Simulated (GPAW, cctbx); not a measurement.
# By hand: from a DFT structure factor to an extinction distance in SnGe

SnGe, Pm-3m (no. 221), a = 3.5961 Å, b = 3.5961 Å, c = 3.5961 Å, α = 90.00°, β = 90.00°, γ = 90.00°.

```
atom  mult.    x    y    z
 Sn1      1    0    0    0
 Ge1      1  1/2  1/2  1/2
```

The cell comes from substitution in a known structure type and wasn't matched to any measured phase.

A DFT run (GPAW, PBE, 450 eV, 7×7×7 k-points, Fermi–Dirac width 0.1 eV) gives the static X-ray structure factor of 010 as 15.988 e for the conventional cell; superposed free atoms give 16.035 e. **Problem.** Find the Fourier component V of the crystal potential and the two-beam extinction distance at 300 kV in both cases, then the holographic phase shift per nanometre.

### 1. Geometry

The cell volume is Ω = 46.50 Å³ and d(010) = 3.5961 Å, so g = 1/d = 0.2781 Å⁻¹.

### 2. The nuclei

Electrons feel nuclei as well as electrons, so the nuclear charges are summed with the same phases.

Phase sums Σ exp(2πi h·x), turned so that the total is real and positive: Sn +1.000, Ge -1.000. Then F_Z = 50 × (+1.000) + 32 × (-1.000) = 18.00 e. The electron term has the same sign for this reflection.

### 3. Mott–Bethe

Poisson's equation, term by term, gives V = (e/4πε₀)(F_Z − F)/(πΩg²), with e/4πε₀ = 14.3996 V Å.

The prefactor is 14.3996 × 3.5961²/(π × 46.50) = 1.27461 V per electron. Free atoms: (18.00 − 16.035) × 1.27461 = 2.505 V. Crystal: (18.00 − 15.988) × 1.27461 = 2.565 V. F changes by -0.29 % and V by +2.4 %: the same 0.05 e is measured against F_Z − F = 2.0 e in place of F = 16.0 e.

### 4. Extinction distance

In the two-beam case ξ = 1/(λU) with U = 2γm₀eV/h², that is ξ = 150.41 V Å²/(γλV).

At 300 kV, λ = 0.01969 Å and γ = 1.5871. Free atoms: ξ = 1922 Å. Crystal: ξ = 1877 Å. The thickness fringes go as sin²(πt/ξ), so the two patterns slip by a quarter of a period when t|1/ξ₁ − 1/ξ₀| = 1/4, at t ≈ 2009 nm, thicker than usual samples. Thermal motion, absorption and many-beam coupling, left out here, change a real pattern.

### 5. Phase shift

A slab run (normal [001], unrelaxed) gives a mean inner potential of 17.48 V; free atoms give 18.76 V. The phase shift is φ = C_E V₀ t, with C_E = (2π/λE)(E + m₀c²)/(E + 2m₀c²).

C_E = 6.526 × 10⁻³ rad/(V nm). The shift is 0.1141 rad/nm in the crystal and 0.1224 rad/nm for free atoms. A sample 50 nm thick gives φ = 5.70 rad; read with the free-atom value it would seem 46.6 nm thick.

### 6. Answer

V(010) is 2.56 V against 2.50 V, and ξ is 1877 against 1922 Å. The phase shift is 0.114 rad/nm, and free atoms would misjudge a thickness by -7 %. Limits: static atoms, two beams.

Measured cost of this study's runs, whether or not they are used above (SnGe), on shared hosts:

| program | run | level | atoms | k-mesh | cutoff | hardware | wall time |
| --- | --- | --- | --- | --- | --- | --- | --- |
| GPAW | relaxation | PBE | 2 | 6×6×6 | 570 eV | 4 MPI ranks of AMD EPYC 9R45 (Zen 5) | 7 s |
| GPAW | SCF and density | PBE | 2 | 7×7×7 | 450 eV | 4 MPI ranks of AMD EPYC 9R45 (Zen 5) | 3.5 s |
| cctbx | structure factors | – | – | – | – | 1 thread of AMD EPYC 9R45 (Zen 5) | 0.13 s |
| GPAW | slab of the crystal | PBE | – | 5×5×1 | 450 eV | 4 MPI ranks of AMD EPYC 9R45 (Zen 5) | 8 s |

Each time is that of one step. Some steps read the files of earlier runs, which need not all be listed here.

[Outputs are excerpts: Python notices, other lines and further rows are left out; steps that failed or that the build refused (PBEsol, TPSS) are not shown.]

[Logs are printed without paths, hosts, clocks, repeated set-up lines and the standing remarks that a program may print on its own settings, such as how far it seeks lower states.]
